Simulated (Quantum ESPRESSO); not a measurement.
# 1T-HfSSe, 1 layer: a series in biaxial strain, part 2 of 7

Wanted: a table for 1T-HfSSe, 1 layer against biaxial strain, and what can be fitted to it.

Quantum ESPRESSO 7.5; plane-wave DFT, PBE, GBRV ultrasoft pseudopotentials.

So far. Step 2 (Relaxing cell and ions of the reference):  The last row is no step: it is a fresh SCF in the final cell with a new plane-wave basis, +0 meV from the row before.

## Step 3: Relaxing the ions, -4 %

File m0.relax.in:

```
&control
  prefix = 'm0.relax'
  outdir = './out'
  pseudo_dir = './pseudo'
  nstep = 40
  forc_conv_thr = 0.0003
  calculation = 'relax'
  tstress = .true.
/
&system
  ibrav = 0
  nat = 3
  ntyp = 3
  ecutwfc = 50
  ecutrho = 250
  occupations = 'smearing'
  smearing = 'fd'
  degauss = 0.002
/
&electrons
  conv_thr = 1e-09
  mixing_beta = 0.4
  electron_maxstep = 120
  mixing_mode = 'plain'
/
&ions
/
ATOMIC_SPECIES
  Se  78.9710  se_pbe_v1.uspp.F.UPF
  Hf  178.4900  hf_pbe_v1.uspp.F.UPF
  S   32.0600  s_pbe_v1.4.uspp.F.UPF
CELL_PARAMETERS angstrom
  3.56508485568000 0.00000000000000 0.00000000000000
  -1.78254242784000 3.08745405120000 0.00000000000000
  0.00000000000000 0.00000000000000 18.36212157500000
ATOMIC_POSITIONS crystal
  Se  0.666666666700 0.333333333300 0.418020281900
  Hf  0.000000000000 0.000000000000 0.506512135400
  S   0.333333333300 0.666666666700 0.582076402300
K_POINTS automatic
  12 12 1 0 0 0
```

Started as:

```console
> OMP_NUM_THREADS=1 mpirun -n 4 pw.x -nk 4 -in m0.relax.in > m0.relax.out
```

What it wrote:

```text
[banner, memory and clock lines left out]
Program PWSCF v.7.5 starts
[citation notice left out]

[...]
Message from routine setup:
[...]
bravais-lattice index     =            0
     lattice parameter (alat)  =       6.7370  a.u.
     unit-cell volume          =    1363.9229 (a.u.)^3
     number of atoms/cell      =            3
     number of atomic types    =            3
     number of electrons       =        24.00
     number of Kohn-Sham states=           16
     kinetic-energy cutoff     =      50.0000  Ry
     charge density cutoff     =     250.0000  Ry
     scf convergence threshold =      1.0E-09
     mixing beta               =       0.4000
     number of iterations used =            8  plain     mixing
     energy convergence thresh.=      1.0E-04
     force convergence thresh. =      3.0E-04
     Exchange-correlation=  SLA  PW   PBX  PBC
                           (   1   4   3   4   0   0   0)
     nstep                     =           40

[...]
PseudoPot. # 1 for Se read from file:
     ./pseudo/se_pbe_v1.uspp.F.UPF
     Pseudo is Ultrasoft + core correction, Zval =  6.0
     Generated by new atomic code, or converted to UPF format
     Using radial grid of  877 points,  6 beta functions with:
                l(1) =   0
                l(2) =   0
                l(3) =   1
                l(4) =   1
                l(5) =   2
                l(6) =   2
     Q(r) pseudized with  8 coefficients,  rinner =    1.300   1.300   1.300
                                                       1.300   1.300

     PseudoPot. # 2 for Hf read from file:
     ./pseudo/hf_pbe_v1.uspp.F.UPF
     Pseudo is Ultrasoft + core correction, Zval = 12.0
     Generated by new atomic code, or converted to UPF format
     Using radial grid of  921 points,  8 beta functions with:
                l(1) =   0
                l(2) =   0
                l(3) =   0
                l(4) =   1
                l(5) =   1
                l(6) =   2
                l(7) =   2
                l(8) =   3
     Q(r) pseudized with  6 coefficients,  rinner =    1.200   1.200   1.200
                                                       1.200   1.200   1.200
                                                       1.200

     PseudoPot. # 3 for S  read from file:
     ./pseudo/s_pbe_v1.4.uspp.F.UPF
     Pseudo is Ultrasoft + core correction, Zval =  6.0
     Generated by new atomic code, or converted to UPF format
     Using radial grid of  907 points,  6 beta functions with:
                l(1) =   0
                l(2) =   0
                l(3) =   1
                l(4) =   1
                l(5) =   2
                l(6) =   2
     Q(r) pseudized with  8 coefficients,  rinner =    1.300   1.300   1.300
                                                       1.300   1.300

     atomic species   valence    mass     pseudopotential
     Se                6.00    78.97100     Se( 1.00)
     Hf               12.00   178.49000     Hf( 1.00)
     S                 6.00    32.06000     S ( 1.00)

      6 Sym. Ops. (no inversion) found

[...]
number of k points=    19  Fermi-Dirac smearing, width (Ry)=  0.0020
[...]
Dense  grid:    90835 G-vectors     FFT dimensions: (  36,  36, 180)

     Smooth grid:    65233 G-vectors     FFT dimensions: (  32,  32, 160)

     Check: negative core charge=   -0.000005

     Initial potential from superposition of free atoms

     starting charge      21.9999, renormalised to      24.0000

     negative rho (up, down):  1.190E-01 0.000E+00
     Starting wfcs are   21 randomized atomic wfcs

     per-process dynamical memory:    81.1 Mb

     Self-consistent Calculation

     iteration #  1     ecut=    50.00 Ry     beta= 0.40
     Davidson diagonalization with overlap
     ethr =  1.00E-02,  avg # of iterations =  4.3

     negative rho (up, down):  1.152E-01 0.000E+00

     total energy              =    -226.91693318 Ry
     estimated scf accuracy    <       1.00452035 Ry

     iteration #  2     ecut=    50.00 Ry     beta= 0.40
[...]
negative rho (up, down):  1.146E-01 0.000E+00

[...]
total energy              =    -226.93916949 Ry
     estimated scf accuracy    <       0.17736401 Ry

     iteration #  3     ecut=    50.00 Ry     beta= 0.40
[...]
negative rho (up, down):  1.151E-01 0.000E+00

[...]
total energy              =    -226.96491286 Ry
     estimated scf accuracy    <       0.05093444 Ry

     iteration #  4     ecut=    50.00 Ry     beta= 0.40
[...]
negative rho (up, down):  1.156E-01 0.000E+00

[...]
total energy              =    -226.97417889 Ry
     estimated scf accuracy    <       0.02023289 Ry

     iteration #  5     ecut=    50.00 Ry     beta= 0.40
[...]
negative rho (up, down):  1.163E-01 0.000E+00

[...]
total energy              =    -226.97665484 Ry
     estimated scf accuracy    <       0.00353364 Ry

     iteration #  6     ecut=    50.00 Ry     beta= 0.40
[...]
negative rho (up, down):  1.165E-01 0.000E+00

[...]
total energy              =    -226.97712076 Ry
     estimated scf accuracy    <       0.00055660 Ry

[...]
iteration #  9     ecut=    50.00 Ry     beta= 0.40
[...]
negative rho (up, down):  1.168E-01 0.000E+00

[...]
total energy              =    -226.97726676 Ry
     estimated scf accuracy    <       0.00000019 Ry

     iteration # 10     ecut=    50.00 Ry     beta= 0.40
[...]
negative rho (up, down):  1.168E-01 0.000E+00

[...]
total energy              =    -226.97726680 Ry
     estimated scf accuracy    <       0.00000004 Ry

     iteration # 11     ecut=    50.00 Ry     beta= 0.40
[...]
negative rho (up, down):  1.168E-01 0.000E+00

[...]
total energy              =    -226.97726681 Ry
     estimated scf accuracy    <       0.00000002 Ry

     iteration # 12     ecut=    50.00 Ry     beta= 0.40
[...]
negative rho (up, down):  1.168E-01 0.000E+00

[...]
End of self-consistent calculation

          k = 0.0000 0.0000 0.0000 (  8137 PWs)   bands (ev):

   -63.0846 -31.8110 -31.6907 -31.6907 -14.6353 -13.2545  -5.8235  -3.9559
    -3.9559  -2.4670  -0.8485  -0.8485   0.6897   0.6897   1.2254   3.5238

          k = 0.0000 0.0962 0.0000 (  8159 PWs)   bands (ev):

   -63.0840 -31.8076 -31.7074 -31.6944 -14.5474 -13.2506  -5.7225  -4.2047
    -3.9189  -2.2676  -1.4948  -1.1181   0.7139   1.0084   1.4288   3.7002

[...]
the Fermi energy is    -0.6134 ev

!    total energy              =    -226.97726681 Ry
     estimated scf accuracy    <          2.6E-10 Ry
     smearing contrib. (-TS)   =      -0.00000020 Ry
     internal energy E=F+TS    =    -226.97726661 Ry

     The total energy is F=E-TS. E is the sum of the following terms:
     one-electron contribution =    -660.26236762 Ry
     hartree contribution      =     330.55278126 Ry
     xc contribution           =    -114.06310270 Ry
     ewald contribution        =     216.79542245 Ry

     convergence has been achieved in  12 iterations

     negative rho (up, down):  1.168E-01 0.000E+00

     Forces acting on atoms (cartesian axes, Ry/au):

     atom    1 type  1   force =     0.00000000    0.00000000   -0.03117239
     atom    2 type  2   force =     0.00000000    0.00000000   -0.00297678
     atom    3 type  3   force =     0.00000000    0.00000000    0.03414917

     Total force =     0.046333     Total SCF correction =     0.000029

     Computing stress (Cartesian axis) and pressure

     negative rho (up, down):  1.168E-01 0.000E+00
          total   stress  (Ry/bohr**3)                   (kbar)     P=       29.20
   0.00022843   0.00000000   0.00000000           33.60        0.00        0.00
   0.00000000   0.00022843  -0.00000000            0.00       33.60       -0.00
   0.00000000   0.00000000   0.00013873            0.00        0.00       20.41

     BFGS Geometry Optimization
     Energy error            =      2.1E-03 Ry
     Gradient error          =      3.4E-02 Ry/Bohr

     number of scf cycles    =   1
     number of bfgs steps    =   0

     energy             new  =    -226.9772668117 Ry

     new trust radius        =       0.0341491700 bohr
     new conv_thr            =       0.0000000010 Ry

ATOMIC_POSITIONS (crystal)
Se               0.6666666667        0.3333333333        0.4171219260
Hf               0.0000000000        0.0000000000        0.5064263478
S                0.3333333333        0.6666666667        0.5830605458

[...]
NEW-OLD atomic charge density approx. for the potential

     Check: negative core charge=   -0.000005

     negative rho (up, down):  1.167E-01 0.000E+00

     per-process dynamical memory:    87.7 Mb

[...]
!    total energy              =    -226.97911814 Ry
[...]
Total force =     0.033618     Total SCF correction =     0.000079
[...]
number of bfgs steps    =   1
[...]
energy             new  =    -226.9791181444 Ry
[...]
new trust radius        =       0.0375640870 bohr
[...]
!    total energy              =    -226.98049343 Ry
[...]
Total force =     0.019774     Total SCF correction =     0.000031
[...]
number of bfgs steps    =   2
[...]
energy             new  =    -226.9804934319 Ry
[...]
new trust radius        =       0.0531130217 bohr
[...]
!    total energy              =    -226.98123700 Ry
[...]
Total force =     0.000856     Total SCF correction =     0.000020
[...]
number of bfgs steps    =   3
[...]
energy             new  =    -226.9812369968 Ry
[...]
new trust radius        =       0.0017025050 bohr
[...]
Self-consistent Calculation

     iteration #  1     ecut=    50.00 Ry     beta= 0.40
     Davidson diagonalization with overlap
     ethr =  1.00E-06,  avg # of iterations =  2.0

     Threshold (ethr) on eigenvalues was too large:
     Diagonalizing with lowered threshold

     Davidson diagonalization with overlap
     ethr =  2.08E-09,  avg # of iterations =  4.8

     negative rho (up, down):  1.168E-01 0.000E+00

     total energy              =    -226.98123740 Ry
     estimated scf accuracy    <       0.00000112 Ry

[...]
iteration #  8     ecut=    50.00 Ry     beta= 0.40
[...]
negative rho (up, down):  1.168E-01 0.000E+00

[...]
End of self-consistent calculation

          k = 0.0000 0.0000 0.0000 (  8137 PWs)   bands (ev):

   -63.2021 -31.8814 -31.7786 -31.7786 -14.4563 -13.2534  -5.7851  -3.6383
    -3.6383  -2.5344  -0.7786  -0.7786   0.7516   0.7516   1.0135   3.4866

          k = 0.0000 0.0962 0.0000 (  8159 PWs)   bands (ev):

   -63.2016 -31.8783 -31.7942 -31.7821 -14.3725 -13.2430  -5.6827  -3.9271
    -3.6077  -2.3203  -1.4205  -1.0321   0.7286   1.0459   1.2391   3.6580

[...]
the Fermi energy is    -0.6345 ev

!    total energy              =    -226.98123788 Ry
     estimated scf accuracy    <          1.5E-12 Ry
     smearing contrib. (-TS)   =      -0.00000378 Ry
     internal energy E=F+TS    =    -226.98123410 Ry

     The total energy is F=E-TS. E is the sum of the following terms:
     one-electron contribution =    -648.56923149 Ry
     hartree contribution      =     324.68127362 Ry
     xc contribution           =    -113.97822014 Ry
     ewald contribution        =     210.88494391 Ry

     convergence has been achieved in   8 iterations

     negative rho (up, down):  1.168E-01 0.000E+00

     Forces acting on atoms (cartesian axes, Ry/au):

     atom    1 type  1   force =     0.00000000    0.00000000   -0.00013515
     atom    2 type  2   force =     0.00000000    0.00000000    0.00023923
     atom    3 type  3   force =     0.00000000    0.00000000   -0.00010407

     Total force =     0.000294     Total SCF correction =     0.000003

     Computing stress (Cartesian axis) and pressure

     negative rho (up, down):  1.168E-01 0.000E+00
          total   stress  (Ry/bohr**3)                   (kbar)     P=       15.35
   0.00015501   0.00000000  -0.00000000           22.80        0.00       -0.00
   0.00000000   0.00015501  -0.00000000            0.00       22.80       -0.00
  -0.00000000  -0.00000000   0.00000298           -0.00       -0.00        0.44

     Energy error            =      8.8E-07 Ry
     Gradient error          =      2.4E-04 Ry/Bohr

     bfgs converged in   5 scf cycles and   4 bfgs steps
     (criteria: energy <  1.0E-04 Ry, force <  3.0E-04 Ry/Bohr)

     End of BFGS Geometry Optimization

     Final energy             =    -226.9812378807 Ry

     File ./out/m0.relax.bfgs deleted, as requested
Begin final coordinates

ATOMIC_POSITIONS (crystal)
Se               0.6666666667        0.3333333333        0.4145883492
Hf               0.0000000000        0.0000000000        0.5063120698
S                0.3333333333        0.6666666667        0.5857084007
End final coordinates

[...]
```

Run time: 1.9 min. Hardware: 4 MPI ranks of Arm Neoverse V1, shared host; peak memory 0.99 GiB.

The steps of the relaxation:

```csv
step,energy less that of the first step (eV),largest force (eV/Å)
1,0.0000,0.8780
2,-0.0252,0.6297
3,-0.0439,0.3646
4,-0.0540,0.0169
5,-0.0540,0.0062
```

The atoms that moved most (Å):

```csv
atom,dx,dy,dz,length
S3,0.000,0.000,0.067,0.067
Se1,0.000,0.000,-0.063,0.063
```

Final coordinates:

```cif
data_structure
_symmetry_space_group_name_H-M 'P 1'
_symmetry_Int_Tables_number 1
_cell_length_a 3.5651
_cell_length_b 3.5651
_cell_length_c 18.3621
_cell_angle_alpha 90.000
_cell_angle_beta 90.000
_cell_angle_gamma 120.000
_cell_volume 202.11
loop_
_atom_site_label
_atom_site_type_symbol
_atom_site_fract_x
_atom_site_fract_y
_atom_site_fract_z
_atom_site_occupancy
Se1 Se 0.66667 0.33333 0.41459 1
Hf2 Hf 0.00000 0.00000 0.50631 1
S3 S 0.33333 0.66667 0.58571 1
```

The relaxation lowers the energy by 18 meV an atom.

This step gave:

```
free energy  : -3088.2371 eV
Fermi energy : -0.6345 eV
```

[end of part 2 of 7]

[Logs are printed without paths, hosts, clocks, repeated set-up lines and the standing remarks that a program may print on its own settings, such as how far it seeks lower states.]

[Hosts, paths, dates, database ids (printed as entryN), source tags and the programs' standing remarks are cut or masked in the printed files.]

[Maps of the electrostatic potential energy from the unnamed code leave out the sawtooth potential of an applied field or a dipole correction, so their vacuum need not be flat; planar profiles and work functions include it.]
